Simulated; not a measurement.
# Cr(100) / 1 layer Au(100) / Cr(100): conductance against the functional, part 2 of 2

A convergence study of Cr(100) / 1 layer Au(100) / Cr(100) over the functional.

unnamed code; plane-wave DFT, LDA, PAW files; ballistic transport by layer matching (Landauer), zero bias (the session's first sound run).

So far, junction conductance per cell (G₀): step 2 (rung 1, LDA) 0.356; step 3 (PBEsol) 0.332; step 4 (PBE) 0.330. Also lead conductance per cell (G₀): step 2 1.38; step 3 1.33; step 4 1.32.

### 5. Rung 4

This rung of a ladder sets the functional to rpbe, with a cutoff of 420 eV.

This step: plane-wave DFT, RPBE, PAW files; ballistic transport by layer matching (Landauer), zero bias.

File input.yaml:

```yaml
crystal:
  lattice:
    - [2.8839, 0.0, 0.0]
    - [0.0, 2.8839, 0.0]
    - [0.0, 0.0, 20.7842745223]
  atoms:
    - { symbol: Cr, position: [0.0, 0.0, 0.0346884852] }
    - { symbol: Cr, position: [0.5, 0.5, 0.1040654557] }
    - { symbol: Cr, position: [0.0, 0.0, 0.1734424262] }
    - { symbol: Cr, position: [0.5, 0.5, 0.2428193967] }
    - { symbol: Cr, position: [0.0, 0.0, 0.3121963672] }
    - { symbol: Cr, position: [0.5, 0.5, 0.3815733376] }
    - { symbol: Au, position: [0.0, 0.0, 0.4653115148] }
    - { symbol: Cr, position: [0.5, 0.5, 0.5490496919] }
    - { symbol: Cr, position: [0.0, 0.0, 0.6184266624] }
    - { symbol: Cr, position: [0.5, 0.5, 0.6878036328] }
    - { symbol: Cr, position: [0.0, 0.0, 0.7571806033] }
    - { symbol: Cr, position: [0.5, 0.5, 0.8265575738] }
    - { symbol: Cr, position: [0.0, 0.0, 0.8959345443] }
    - { symbol: Cr, position: [0.5, 0.5, 0.9653115148] }
kpoints:
  mp_grid: { grid: [11, 11, 2] }
hamiltonian:
  xc: rpbe
scf:
  occupations: { method: fermi_dirac, width: 0.1 }
output:
  transmission:
    leads: [[0, 1]]
    kmesh: [16, 16]
    e_range: [-0.27, 0.27]
    de: 0.036
```

On the command line:

```console
> dft run input.yaml --threads 4 --pin off --max-ram 8192MiB --backend cpu --events-out ev --progress --plain --runs-dir out
```

Numbers of over 12 decimals in the logs are rounded to 6 here.

The program printed:

```text
[...]
Crystal: 14 atoms, lattice volume = 172.860 Å³
Basis set: ecut = 420 eV, 3361 PW (Γ)
Bands: 121, of which v1, the nominal top of the filled ones, is band 101 counted from 1 (100 counted from 0)
Symmetry: 16 space group operations
[...]
k-points: 42 of 242
[...]
--- Transmission ---
  basis      : 69 plane waves across, 27 finite elements along
  points     : 45, standing for a mesh of 16 x 16
[...]
filled         : 9.9 meV under the level at which it is neutral
    channels       : 1.335938e0 a spin
[...]
slowest decay  : 0.0205 /Å at (0.3125, 0.1250)
  junction   : crystal 0 to crystal 0, -0.70 to 18.64 Å
    transmission   : 3.404066e-1 a spin
[...]
resistance     : 2.4982e-3 Ω µm² beyond half of each lead's own
[key lines of the parts left out:]
SCF converged after 10 iterations
Free energy (F): -57131.198527 eV
Fermi energy:    18.989553 eV
```

Wall time 30 s (4 threads of Intel Xeon Platinum 8488C (Sapphire Rapids), shared host); peak memory 1.2 GiB.

This step gave:

| Item | Value |
| --- | --- |
| free energy | -57131.1985 eV |
| energy at zero smearing | -57130.9867 eV |
| Fermi energy | 18.99 eV |
| step of the lead's potential | 5.9 meV |
| ballistic conductance of the lead | 1.22e15 S/m² |
| estimated errors of the lead's conductance | 0.1, 13.6, 0.8 % (band edges, k-mesh, distance from neutral) |
| lead conductance per cell | 1.311 G₀ |
| conductance of the junction | 3.02e14 S/m² |
| junction conductance per cell | 0.3236 G₀ |
| estimated errors of the junction's conductance | 0.9, 1.2, 23.8, 6.1, 2.5 % (energy step, band edges, k-mesh, leads' steps, distance from neutral) |
| area resistance that the stack adds (contact term taken off, spin by spin) | 2.498 fΩ m² |

The conductance of the junction is 3.0e14 S/m², 1.9 % under the 3.1e14 S/m² of the last finished run, within the error estimates, leads' steps apart, of 23 and 24 %.

### 6. Rung 5, cutoff 500 eV

This rung of a ladder sets the functional to r2scan, with a cutoff of 500 eV.

This step: plane-wave DFT, r2SCAN, PAW files; ballistic transport by layer matching (Landauer), zero bias.

Changes to input.yaml since step 5:

```diff
@@ -23,3 +23,3 @@
 hamiltonian:
-  xc: rpbe
+  xc: r2scan
 scf:
```

The program printed:

```text
[...]
Crystal: 14 atoms, lattice volume = 172.860 Å³
Basis set: ecut = 500 eV, 4427 PW (Γ), exchange–correlation on 96×96×640 points (64 copies of the dense FFT grid, shifted against one another)
Bands: 121, of which v1, the nominal top of the filled ones, is band 101 counted from 1 (100 counted from 0)
Symmetry: 16 space group operations
[...]
k-points: 42 of 242
[...]
--- Transmission ---
  basis      : 89 plane waves across, 28 finite elements along
  points     : 45, standing for a mesh of 16 x 16
[...]
filled         : 11.6 meV under the level at which it is neutral
    channels       : 1.242188e0 a spin
[...]
slowest decay  : 0.0478 /Å at (0.3125, 0.1250)
  junction   : crystal 0 to crystal 0, -0.70 to 18.64 Å
    transmission   : 2.969135e-1 a spin
[...]
resistance     : 2.7780e-3 Ω µm² beyond half of each lead's own
[key lines of the parts left out:]
SCF converged after 22 iterations
Free energy (F): -57133.634377 eV
Fermi energy:    18.768912 eV
```

It took 54 s on 4 threads; peak memory 1.8 GiB.

This step gave:

| Quantity | Value |
| --- | --- |
| free energy | -57133.6344 eV |
| energy at zero smearing | -57133.4436 eV |
| Fermi energy | 18.77 eV |
| step of the lead's potential | 7.9 meV |
| ballistic conductance of the lead | 1.12e15 S/m² |
| estimated errors of the lead's conductance | 0, 13.5, 1.3 % (band edges, k-mesh, distance from neutral) |
| lead conductance per cell | 1.202 G₀ |
| conductance of the junction | 2.72e14 S/m² |
| junction conductance per cell | 0.2924 G₀ |
| estimated errors of the junction's conductance | 0.1, 0.1, 28.4, 6.8, 2.3 % (energy step, band edges, k-mesh, leads' steps, distance from neutral) |
| area resistance that the stack adds (contact term taken off, spin by spin) | 2.778 fΩ m² |

The conductance of the junction is 2.7e14 S/m², 9.7 % under the 3.0e14 S/m² of the last finished run, within the error estimates, leads' steps apart, of 24 and 28 %.

### 7. Cost and result by level

Times are for 4 threads of Intel Xeon Platinum 8488C (Sapphire Rapids), shared host. The series side by side:

```tsv
no.	rung	conductance of the junction (S/m²)	area resistance that the stack adds (contact term taken off, spin by spin) (fΩ m²)	time	memory (GiB)
1	lda	3.32e14	2.237	31 s	1.2
2	pbesol	3.09e14	2.428	30 s	1.2
3	pbe	3.07e14	2.444	30 s	1.2
4	rpbe	3.02e14	2.498	30 s	1.2
5	r2scan	2.72e14	2.778	54 s	1.8
```

The runs together. Table of transmission, zone mean by energy, zero at the Fermi level:

```tsv
energy (eV)	lda	pbesol	pbe	rpbe	r2scan
-0.270	0.438	0.434	0.434	0.433	0.412
-0.234	0.460	0.440	0.447	0.440	0.392
-0.198	0.414	0.382	0.395	0.379	0.369
-0.162	0.378	0.374	0.372	0.370	0.327
-0.126	0.374	0.360	0.355	0.347	0.277
-0.090	0.329	0.298	0.296	0.284	0.273
-0.054	0.319	0.264	0.264	0.262	0.264
-0.018	0.345	0.307	0.305	0.296	0.271
0.018	0.358	0.342	0.343	0.340	0.297
0.054	0.404	0.395	0.380	0.373	0.331
0.090	0.395	0.388	0.392	0.390	0.356
0.126	0.409	0.403	0.383	0.372	0.361
0.162	0.396	0.398	0.390	0.387	0.389
0.198	0.421	0.412	0.409	0.405	0.384
0.234	0.445	0.428	0.425	0.416	0.385
0.270	0.441	0.422	0.424	0.420	0.403
```

### 8. Outcome

| Property | Result |
| --- | --- |
| conductance, functional lda | 0.3318×10¹⁵ S/m² |
| conductance, functional pbesol | 0.3090×10¹⁵ S/m² |
| conductance, functional pbe | 0.3073×10¹⁵ S/m² |
| conductance, functional rpbe | 0.3015×10¹⁵ S/m² |
| conductance, functional r2scan | 0.2724×10¹⁵ S/m² |

**Reading.** Over the ladder the conductance spans 22 %. The choices span 22 % in the conductance and a factor of 1.8 in time; none of them is the reference. Spin-orbit coupling is left out, which matters for Au. The runs have no spin polarisation, although Cr can order magnetically, which would change the channels. The program's error estimates for the conductances, leads' steps apart, run from 23 to 28 %.

[Logs are printed without paths, hosts, clocks, repeated set-up lines and the standing remarks that a program may print on its own settings, such as how far it seeks lower states.]

[Hosts, paths, dates, database ids (printed as entryN), source tags and the programs' standing remarks are cut or masked in the printed files.]
